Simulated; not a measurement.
# How many bands does the GW gap of K2YInBr6 (double perovskite (elpasolite)) (Fm-3m) need?

Aim: see how the G0W0 gap of K2YInBr6 (double perovskite (elpasolite)) (Fm-3m) on LDA moves with empty bands and screening cutoff, and what each rung costs.

Program: an electronic-structure code. Level of theory: G0W0 on LDA, plane waves, PAW. Results are calculated unless marked as measured.

The structure was built from a prototype and need not be the compound's stable phase.

## Step 1: Starting point

Symmetry: Fm-3m, No. 225, cubic system. The conventional cell has a = 11.413 Å, b = 11.413 Å, c = 11.413 Å, α = 90.00°, β = 90.00°, γ = 90.00°. K has 12 Br at 4.04 Å nearest. Nearest to In lie 6 Br at 2.99 Å. Nearest to Y lie 6 Br at 2.72 Å. Br has 1 Y at 2.72 Å and 1 In at 2.99 Å and 4 K at 4.04 Å nearest. It derives from Br6In1K2Y1. Farther neighbours and most contacts between anions are not listed.

The structure was relaxed with LDA. The structure type comes from a generator and need not be one that this composition takes. The runs that relaxed it are not among those shown. The default PAW set here is soft_2. Its files were made with PBE.

## Step 2: 182 empty bands, screening to 36 eV

G0W0 replaces the xc potential by the self-energy, built once from these orbitals. Only a window of levels is corrected, while the sums run over the empty bands that the input names.

Contents of input.yaml:

```yaml
crystal:
  lattice:
    - [0.0, 5.7062557021, 5.7062557021]
    - [5.7062557021, 0.0, 5.7062557021]
    - [5.7062557021, 5.7062557021, 0.0]
  atoms:
    - { symbol: K, position: [0.25, 0.25, 0.25] }
    - { symbol: K, position: [0.75, 0.75, 0.75] }
    - { symbol: In, position: [0.0, 0.0, 0.0] }
    - { symbol: "Y", position: [0.5, 0.5, 0.5] }
    - { symbol: Br, position: [0.2615945249, 0.7384054751, 0.7384054751] }
    - { symbol: Br, position: [0.2615945249, 0.7384054751, 0.2615945249] }
    - { symbol: Br, position: [0.7384054751, 0.2615945249, 0.7384054751] }
    - { symbol: Br, position: [0.7384054751, 0.2615945249, 0.2615945249] }
    - { symbol: Br, position: [0.7384054751, 0.7384054751, 0.2615945249] }
    - { symbol: Br, position: [0.2615945249, 0.2615945249, 0.7384054751] }
kpoints:
  mp_grid: { grid: [2, 2, 2] }
hamiltonian:
  xc: lda
scf:
  occupations: { method: fixed }
gw:
  n_empty_bands: 182
  ecut_chi: 36
  qp_bands: [v3, c3]
  qp_kpoints: band_edges
  screening: { model: contour_deformation }
```

Run with:

```console
dft run input.yaml --threads 4 --pin off --max-ram 17510MiB --backend cpu --events-out ev --progress --plain --runs-dir out
```

Numbers of over 12 decimals in the logs are rounded to 6 here.

The log of the run:

```text
Engine: dft, aarch64-unknown-linux-gnu
Pseudopotentials: kind: paw
Pseudopotential: K, paw, valence charge 9, recommended cutoff 420 eV (normal), K.paw
Pseudopotential: In, paw, valence charge 13, recommended cutoff 420 eV (normal), In.paw
Pseudopotential: Y, paw, valence charge 11, recommended cutoff 420 eV (normal), Y.paw
Pseudopotential: Br, paw, valence charge 7, recommended cutoff 420 eV (normal), Br.paw
Functional definition: SPW92
  exchange = slater_x
  correlation = pw_c
Crystal: 10 atoms, lattice volume = 371.607 Å³
Basis set: ecut = 420 eV, 7343 PW (Γ)
Bands: 52, of which v1, the nominal top of the filled ones, is band 42 counted from 1 (41 counted from 0)
Symmetry: 48 space group operations
Space group: Fm-3m (ITA 225), of the structure as read, at distance tolerance 7.2e-5 Å
k-points: 3 of 8
Non-local potential: K, projectors of the file, l = 0: 3, l = 1: 2, l = 2: 2
Non-local potential: In, projectors of the file, l = 0: 2, l = 1: 2, l = 2: 2, l = 3: 2
Non-local potential: Y, projectors of the file, l = 0: 3, l = 1: 2, l = 2: 2, l = 3: 1
Non-local potential: Br, projectors of the file, l = 0: 2, l = 1: 2, l = 2: 2
PAW form: soft (Blöchl's): semilocal exchange-correlation on the pseudo side does not see the compensation charge
PAW frozen core: K, regenerated for the run's functional, and the local potential with it (the file was generated under x = pbe(κ = 0.804, μ = 0.219515), c = pbe(β = 0.066725))
PAW frozen core: In, regenerated for the run's functional, and the local potential with it (the file was generated under x = pbe(κ = 0.804, μ = 0.219515), c = pbe(β = 0.066725))
PAW frozen core: Y, regenerated for the run's functional, and the local potential with it (the file was generated under x = pbe(κ = 0.804, μ = 0.219515), c = pbe(β = 0.066725))
PAW frozen core: Br, regenerated for the run's functional, and the local potential with it (the file was generated under x = pbe(κ = 0.804, μ = 0.219515), c = pbe(β = 0.066725))
PAW one-centre angular grid: K, 110 points (default); XC on 64 Gauss nodes
PAW one-centre angular grid: In, 590 points (default); XC on 64 Gauss nodes
PAW one-centre angular grid: Y, 590 points (default); XC on 64 Gauss nodes
PAW one-centre angular grid: Br, 110 points (default); XC on 64 Gauss nodes
Initial density: superposition of atomic densities (neutral atoms: chi_scale 0, normalization atom), corrected by the library's trained network
Initial wavefunctions: pseudopotential atomic-orbital guess
Functional: x = slater, c = lda
SCF iter   1: F=—  HF=-28372.919723 eV  |F-HF|=—  |Δ(HF+E_count)|=         —  Δρ=4.44e-3  dr2=5.46e-2  ethr=1.77e-3  ⟨swp⟩=5.7  Hψ=536  notcnv=0  defer=17
preconditioner: auto → Resta (q_TF=auto, 2.129 Å⁻¹)  ε∞=2.9  [insulator: Δε(μ)=1.904 eV  Ē_g=11.855 eV  n_scr=58 (ndim 8)  ℏωp=16.3 eV  f_vac=0.098  ε∞_Penn≈2.9]
SCF iter   2: F=—  HF=-28372.908221 eV  |F-HF|=—  |Δ(HF+E_count)|=   1.15e-2  Δρ=2.10e-3  dr2=9.37e-3  ethr=6.50e-5  ⟨swp⟩=2.7  Hψ=268  notcnv=0  defer=20
SCF iter   3: F=—  HF=-28372.905909 eV  |F-HF|=—  |Δ(HF+E_count)|=   2.31e-3  Δρ=6.02e-4  dr2=1.19e-3  ethr=1.12e-5  ⟨swp⟩=2.7  Hψ=253  notcnv=0  defer=20
SCF iter   4: F=—  HF=-28372.905723 eV  |F-HF|=—  |Δ(HF+E_count)|=   1.86e-4  Δρ=1.03e-4  dr2=5.59e-5  ethr=1.42e-6  ⟨swp⟩=2.0  Hψ=217  notcnv=0  defer=18
SCF iter   5: F=—  HF=-28372.905732 eV  |F-HF|=—  |Δ(HF+E_count)|=   8.60e-6  Δρ=3.94e-5  dr2=5.22e-6  ethr=6.65e-8  ⟨swp⟩=2.0  Hψ=224  notcnv=0  defer=15
SCF iter   6: F=—  HF=-28372.905736 eV  |F-HF|=—  |Δ(HF+E_count)|=   4.05e-6  Δρ=4.97e-6  dr2=1.59e-7  ethr=6.21e-9  ⟨swp⟩=2.7  Hψ=267  notcnv=0  defer=15
SCF iter   7: F=-28372.905736 eV  HF=-28372.905736 eV  |F-HF|=3.64e-9  |Δ(HF+E_count)|=   4.48e-8  Δρ=1.68e-6  dr2=1.42e-8  ethr=1.19e-10  ⟨swp⟩=19.7  Hψ=675  notcnv=0
SCF 1 converged in 7 iterations: F = -28372.905736 eV  dr2 = 1.42e-8
  greatest PAW one-centre occupation: 0.992 electrons in one spin orbital (limit 2), on the Y atom at site 3 (counted from 0), in its partial waves of l = 0
NSCF: frozen V_eff on 3 k-points
G₀W₀ screening: q 1/3
[... further progress lines ...]
NSCF: frozen V_eff on 1 k-points
NSCF: frozen V_eff on 1 k-points
SCF converged after 7 iterations
Free energy (F): -28372.905736 eV
Harris-Foulkes:  -28372.905736 eV  (|F-HF|=3.64e-9)
Internal energy: -28372.905736 eV  (E = F + TS)
E sigma→0 (E₀):  -28372.905736 eV
Fermi energy:    3.349094 eV
--- Per-component energies (eV) ---
  E_band       = -660.681698
  E_kinetic    = 1858.601548
  E_local      = -5347.304499  (includes V_loc(G=0)·N_el)
  E_nonlocal   = 884.722519
  E_hartree    = 1842.929596
  E_xc         = -2221.792897
  E_vxc        = -1259.288977  (∫ρ·V_xc dr)
  E_paw        = -21182.940427  (= ΣΔE_a)
  E_vpaw       = -483.273518  (= ΣTr[D̂ρ^β])
  E_aug_tail   = 0.000017  (compensation charges beyond the density's cutoff)
  E_ewald      = -4209.489781
  E_core_change = 2.368190  (= ΣΔE_core)
  E_smearing   = -0.000000  (= −TS)
  E_closure    = -0.000000  (closes the sum)
  Σ components = -28372.905736   (vs F -28372.905736, Δ=0.00e0)
--- Band table (eV) ---
  k-point 0: bands = [... 38 lower, 1.4819, 1.4819, 1.4819, 2.2286, 5.2336, 5.8108, 5.8108, 5.8108, ... 6 higher]
  k-point 1: bands = [... 38 lower, 1.1506, 1.1506, 1.2612, 3.3491, 5.4467, 5.9478, 5.9478, 6.6432, ... 6 higher]
  k-point 2: bands = [... 38 lower, 0.9840, 0.9840, 1.4697, 2.5458, 5.8480, 6.3747, 6.3747, 6.9094, ... 6 higher]
--- G₀W₀: contour deformation, 6 samples at zero and on the imaginary axis and 2 off it, 8 q-points, 182 empty bands' worth ---
  eigenvalues of the whole cell's RPA ε∞ on this k-mesh (on a slab, of 1 + 4πα/V) = 4.0209, 4.0209, 4.0209; static W/v taken at q = 0 is 0.248698
  bands read: the sum over 224 bands ends inside a degenerate multiplet in 2 slots, whose members it reads at an even weight; the widest, k=0: bands 223 to 225 (counted from 1) at 2/3 each
  gw.qp_kpoints: band_edges: 3 of 3 stored k-points solved, in 1 pass; an edge of the gap read off the rows below is read off those points alone
    ik  band        ε_KS         Σx   Σc(E_QP)       V_xc       Z   E_QP_lin       E_QP  E_QP is
     0    40      1.4819   -19.6954     2.9470   -16.1852  0.7645     0.9113     0.9187  root
     0    41      1.4819   -19.6954     2.9470   -16.1852  0.7645     0.9113     0.9187  root
     0    42      2.2286   -16.4240     1.3522   -15.1122  0.7714     2.2689     2.2690  root
     0    43      5.2336    -3.4158    -3.1419    -7.3840  0.8255     6.0729     6.0599  root
     0    44      5.8108    -7.3097    -4.1739   -12.9650  0.7780     7.3572     7.2921  root
     0    45      5.8108    -7.3097    -4.1739   -12.9650  0.7780     7.3572     7.2921  root
     1    40      1.1506   -19.1522     2.9489   -15.6030  0.7609     0.5414     0.5504  root
     1    41      1.2612   -19.3705     2.9753   -15.7894  0.7619     0.6466     0.6555  root
     1    42      3.3491   -17.8344     1.4658   -16.4629  0.7863     3.4434     3.4435  root
     1    43      5.4467    -6.3912    -3.7106   -11.3874  0.7945     6.7724     6.7324  root
     1    44      5.9478    -7.7800    -4.0216   -13.3063  0.7795     7.5182     7.4525  root
     1    45      5.9478    -7.7800    -4.0216   -13.3063  0.7795     7.5182     7.4525  root
     2    40      0.9840   -19.2646     2.9767   -15.7020  0.7598     0.3896     0.3982  root
     2    41      1.4697   -19.6509     2.9425   -16.1441  0.7645     0.8980     0.9055  root
     2    42      2.5458   -16.9761     1.3112   -15.8169  0.7765     2.6972     2.6977  root
     2    43      5.8480    -7.2477    -4.2677   -13.0118  0.7765     7.4119     7.3444  root
     2    44      6.3747    -8.8137    -4.4571   -14.9107  0.7630     8.1090     8.0145  root
     2    45      6.3747    -8.8137    -4.4571   -14.9107  0.7630     8.1090     8.0145  root
```

Elapsed: 15 s, on 4 threads of Arm Neoverse V1, shared host; peak memory 1.1 GiB; 56 s of CPU time.

This step gave:

| Property | Result |
| --- | --- |
| bands summed | 224 |
| RPA ε∞ on this mesh (eigenvalues) | 4.021, 4.021, 4.021 |
| plane waves in the screening matrix | 169 |
| q-points in the mesh | 8 |
| G0W0 gap on the mesh | 2.616 eV |
| k of the valence top | 0, 0, -0.5 |
| k of the conduction bottom | 0, 0, 0 |
| starting gap on the mesh | 1.884 eV |
| Z at the valence top | 0.7863 |
| Z at the conduction bottom | 0.8255 |
| least direct G0W0 gap on the computed points | 3.289 eV |

The gap on the mesh goes from 1.88 eV to 2.62 eV, a correction of +0.73 eV. Between the two edge states, bare exchange in place of the xc potential would open the gap by 5.34 eV, and correlation takes back 4.61 eV.

## Step 3: 515 empty bands, screening to 72 eV

Bands and screening cutoff are moved together, since each hides the error of the other.

Changes to input.yaml since step 2:

```diff
@@ -23,4 +23,4 @@
 gw:
-  n_empty_bands: 182
-  ecut_chi: 36
+  n_empty_bands: 515
+  ecut_chi: 72
   qp_bands: [v3, c3]
```

The log of the run:

```text
[...]
Crystal: 10 atoms, lattice volume = 371.607 Å³
Basis set: ecut = 420 eV, 7343 PW (Γ)
Bands: 52, of which v1, the nominal top of the filled ones, is band 42 counted from 1 (41 counted from 0)
[... 1 set-up line left out ...]
[...]
k-points: 3 of 8
[...]
SCF iter   1: F=—  HF=-28372.919723 eV  |F-HF|=—  |Δ(HF+E_count)|=         —  Δρ=4.44e-3  dr2=5.46e-2  ethr=1.77e-3  ⟨swp⟩=5.7  Hψ=536  notcnv=0  defer=17
[...]
SCF iter   7: F=-28372.905736 eV  HF=-28372.905736 eV  |F-HF|=3.64e-9  |Δ(HF+E_count)|=   4.48e-8  Δρ=1.68e-6  dr2=1.42e-8  ethr=1.19e-10  ⟨swp⟩=19.7  Hψ=675  notcnv=0
SCF 1 converged in 7 iterations: F = -28372.905736 eV  dr2 = 1.42e-8
[...]
NSCF: frozen V_eff on 3 k-points
G₀W₀ screening: q 1/3
[... further progress lines ...]
[...]
SCF converged after 7 iterations
Free energy (F): -28372.905736 eV
[...]
Internal energy: -28372.905736 eV  (E = F + TS)
E sigma→0 (E₀):  -28372.905736 eV
Fermi energy:    3.349094 eV
[...]
--- Band table (eV) ---
  k-point 0: bands = [... 38 lower, 1.4819, 1.4819, 1.4819, 2.2286, 5.2336, 5.8108, 5.8108, 5.8108, ... 6 higher]
  k-point 1: bands = [... 38 lower, 1.1506, 1.1506, 1.2612, 3.3491, 5.4467, 5.9478, 5.9478, 6.6432, ... 6 higher]
  k-point 2: bands = [... 38 lower, 0.9840, 0.9840, 1.4697, 2.5458, 5.8480, 6.3747, 6.3747, 6.9094, ... 6 higher]
[...]
0    40      1.4819   -19.6954     2.6494   -16.1852  0.7564     0.6029     0.6212  root
     0    41      1.4819   -19.6954     2.6494   -16.1852  0.7564     0.6029     0.6212  root
     0    42      2.2286   -16.4240     0.8985   -15.1122  0.7678     1.8090     1.8152  root
     0    43      5.2336    -3.4158    -3.2241    -7.3840  0.8249     5.9879     5.9777  root
     0    44      5.8108    -7.3097    -4.4877   -12.9650  0.7731     7.0140     6.9784  root
     0    45      5.8108    -7.3097    -4.4877   -12.9650  0.7731     7.0140     6.9784  root
     1    40      1.1506   -19.1522     2.6699   -15.6030  0.7534     0.2510     0.2712  root
     1    41      1.2612   -19.3705     2.6918   -15.7894  0.7542     0.3516     0.3719  root
[...]
2    42      2.5458   -16.9761     0.8251   -15.8169  0.7719     2.2092     2.2116  root
     2    43      5.8480    -7.2477    -4.5840   -13.0118  0.7716     7.0652     7.0282  root
     2    44      6.3747    -8.8137    -4.8190   -14.9107  0.7568     7.7018     7.6526  root
     2    45      6.3747    -8.8137    -4.8190   -14.9107  0.7568     7.7018     7.6526  root
```

It took 64 s on 4 threads; peak memory 2.8 GiB.

Numbers from this step:

```yaml
bands_summed: 557
rpa_eps_infinity_on_this_mesh_eigenvalues: 3.980, 3.980, 3.980
plane_waves_in_the_screening_matrix: 531
q_points_in_the_mesh: 8
g0w0_gap_on_the_mesh: 3.037 eV
k_of_the_valence_top: 0, 0, -0.5
k_of_the_conduction_bottom: 0, 0, 0
starting_gap_on_the_mesh: 1.884 eV
z_at_the_valence_top: 0.7813
z_at_the_conduction_bottom: 0.8249
least_direct_g0w0_gap_on_the_computed_points: 3.540 eV
```

Against the run with 2×2×2 mesh, 182 empty bands, screening to 36 eV, the gap moves by +0.42 eV.

## Step 4: 1109 empty bands, screening to 120 eV

Changes to input.yaml since step 3:

```diff
@@ -23,4 +23,4 @@
 gw:
-  n_empty_bands: 515
-  ecut_chi: 72
+  n_empty_bands: 1109
+  ecut_chi: 120.0
   qp_bands: [v3, c3]
```

The log of the run:

```text
[...]
Crystal: 10 atoms, lattice volume = 371.607 Å³
Basis set: ecut = 420 eV, 7343 PW (Γ)
Bands: 52, of which v1, the nominal top of the filled ones, is band 42 counted from 1 (41 counted from 0)
[... 1 set-up line left out ...]
[...]
k-points: 3 of 8
[...]
1    42      3.3491   -17.8344     0.6863   -16.4629  0.7785     2.6560     2.6640  root
[...]
2    42      2.5458   -16.9761     0.5754   -15.8169  0.7695     1.9537     1.9620  root
     2    43      5.8480    -7.2477    -4.7141   -13.0118  0.7706     6.9260     6.8980  root
     2    44      6.3747    -8.8137    -4.9842   -14.9107  0.7553     7.5225     7.4874  root
     2    45      6.3747    -8.8137    -4.9842   -14.9107  0.7553     7.5225     7.4874  root
[key lines of the parts left out:]
SCF converged after 7 iterations
Free energy (F): -28372.905736 eV
Fermi energy:    3.349094 eV
```

Elapsed: 5.4 min, on 4 threads; peak memory 7 GiB.

This step gave:

```yaml
bands_summed: 1151
rpa_eps_infinity_on_this_mesh_eigenvalues: 3.970, 3.970, 3.970
plane_waves_in_the_screening_matrix: 1067
g0w0_gap_on_the_mesh: 3.274 eV
k_of_the_valence_top: 0, 0, -0.5
k_of_the_conduction_bottom: 0, 0, 0
starting_gap_on_the_mesh: 1.884 eV
least_direct_g0w0_gap_on_the_computed_points: 3.706 eV
```

Against the run with 2×2×2 mesh, 515 empty bands, screening to 72 eV, the gap moves by +0.24 eV.

## Step 5: Changing the frequency model: 2×2×2 mesh, 1109 empty bands, screening to 120 eV, plasmon pole

A plasmon pole stands in for the full frequency dependence of the screening; this run shows what that costs in accuracy.

Changes to input.yaml since step 4:

```diff
@@ -27,2 +27,2 @@
   qp_kpoints: band_edges
-  screening: { model: contour_deformation }
+  screening: { model: godby_needs }
```

The log of the run:

```text
[...]
Crystal: 10 atoms, lattice volume = 371.607 Å³
Basis set: ecut = 420 eV, 7343 PW (Γ)
Bands: 52, of which v1, the nominal top of the filled ones, is band 42 counted from 1 (41 counted from 0)
[... 1 set-up line left out ...]
[...]
k-points: 3 of 8
[...]
1    41      1.2612   -19.3705     2.4779   -15.7894  0.7796     0.1492     0.1581  root
[...]
2    42      2.5458   -16.9761     0.6262   -15.8169  0.7933     2.0118     2.0128  root
     2    43      5.8480    -7.2477    -4.6233   -13.0118  0.7954     7.0044     6.9888  root
     2    44      6.3747    -8.8137    -4.8583   -14.9107  0.7829     7.6272     7.6134  root
     2    45      6.3747    -8.8137    -4.8583   -14.9107  0.7829     7.6272     7.6134  root
[key lines of the parts left out:]
SCF converged after 7 iterations
Free energy (F): -28372.905736 eV
Fermi energy:    3.349094 eV
```

The job ended after 6 min (4 threads; peak memory 7 GiB).

Numbers from this step:

* bands summed: 1151
* plasmon-pole fit frequency: 17.65 eV
* RPA ε∞ on this mesh (eigenvalues): 3.970, 3.970, 3.970
* plane waves in the screening matrix: 1067
* G0W0 gap on the mesh: 3.232 eV
* k of the valence top: 0, 0, -0.5
* k of the conduction bottom: 0, 0, 0
* starting gap on the mesh: 1.884 eV
* least direct G0W0 gap on the computed points: 3.700 eV

Against the run with 2×2×2 mesh, 1109 empty bands, screening to 120 eV, the gap moves by −0.04 eV.

## Step 6: Convergence and cost

Times are wall times on 4 threads of Arm Neoverse V1, shared host, good to a factor of about two.

| mesh | files | frequency | bands summed | cutoff (eV) | start (eV) | G0W0 (eV) | time | host memory (GiB) |
| --- | --- | --- | --- | --- | --- | --- | --- | --- |
| 2×2×2 | default PAW | contour deformation | 224 | 36 | 1.884 | 2.616 | 15 s | 1.1 |
| 2×2×2 | default PAW | contour deformation | 557 | 72 | 1.884 | 3.037 | 64 s | 2.8 |
| 2×2×2 | default PAW | contour deformation | 1151 | 120 | 1.884 | 3.274 | 5.4 min | 7.0 |
| 2×2×2 | default PAW | plasmon pole | 1151 | 120 | 1.884 | 3.232 | 6 min | 7.0 |

The parts of the quasiparticle energy at the two band edges (eV; QP = start + Σx + Σc − Vxc):

| run | edge | start | Σx | Σc | Vxc | Z | QP |
| --- | --- | --- | --- | --- | --- | --- | --- |
| 224 bands | valence top | 3.35 | -17.83 | 1.47 | -16.46 | 0.79 | 3.44 |
| 224 bands | conduction bottom | 5.23 | -3.42 | -3.14 | -7.38 | 0.83 | 6.06 |
| 557 bands | valence top | 3.35 | -17.83 | 0.96 | -16.46 | 0.78 | 2.94 |
| 557 bands | conduction bottom | 5.23 | -3.42 | -3.22 | -7.38 | 0.82 | 5.98 |
| 1151 bands | valence top | 3.35 | -17.83 | 0.69 | -16.46 | 0.78 | 2.66 |
| 1151 bands | conduction bottom | 5.23 | -3.42 | -3.26 | -7.38 | 0.82 | 5.94 |

## Step 7: What came out

| Quantity | Value |
| --- | --- |
| 224 bands, 36 eV | 2.616 eV |
| 557 bands, 72 eV | 3.037 eV |
| 1151 bands, 120 eV | 3.274 eV |
| estimated limit in bands and cutoff | 3.50 eV |
| mesh and start | 2×2×2, LDA |

In words: A line in one over the bands through the two highest rungs gives 3.50 eV, +0.22 eV from the top rung; the pair below gives 3.32 eV, so the estimate is still climbing. The rungs stand 0.88 eV (224 bands), 0.46 eV (557 bands) and 0.22 eV (1151 bands) from it. From 224 to 1151 bands the gap moves by +0.66 eV while the time grows 22-fold. Σc changes by −0.78 eV at the valence top and −0.12 eV at the conduction bottom, so the valence edge carries most of the change. The plasmon-pole model gives −0.04 eV against contour deformation, 3 % of the correction (the least direct gap moves by −0.01 eV), and saved no time in this program. The 2×2×2 mesh is coarse for this cell (its supercell is 16 Å along the shortest edge). The RPA ε∞ on it, from the LDA start, is 3.97; such meshes misread the long-range screening, most where the gap is narrow. The many-body steps are scalar-relativistic: spin-orbit coupling is not in them.

[Paths, hosts, dates, memory and timing lines, banners, echoed tables and standing remarks are left out of the program output.]

[Logs are printed without paths, hosts, clocks, repeated set-up lines and the standing remarks that a program may print on its own settings, such as how far it seeks lower states.]

[Runs of the session that timed out or met a known fault of the program may be left out.]

[Cells called generated may have been cut or substituted from an entry of the Crystallography Open Database or the Materials Project.]

[Hosts, paths, dates, database ids (printed as entryN), source tags and the programs' standing remarks are cut or masked in the printed files.]
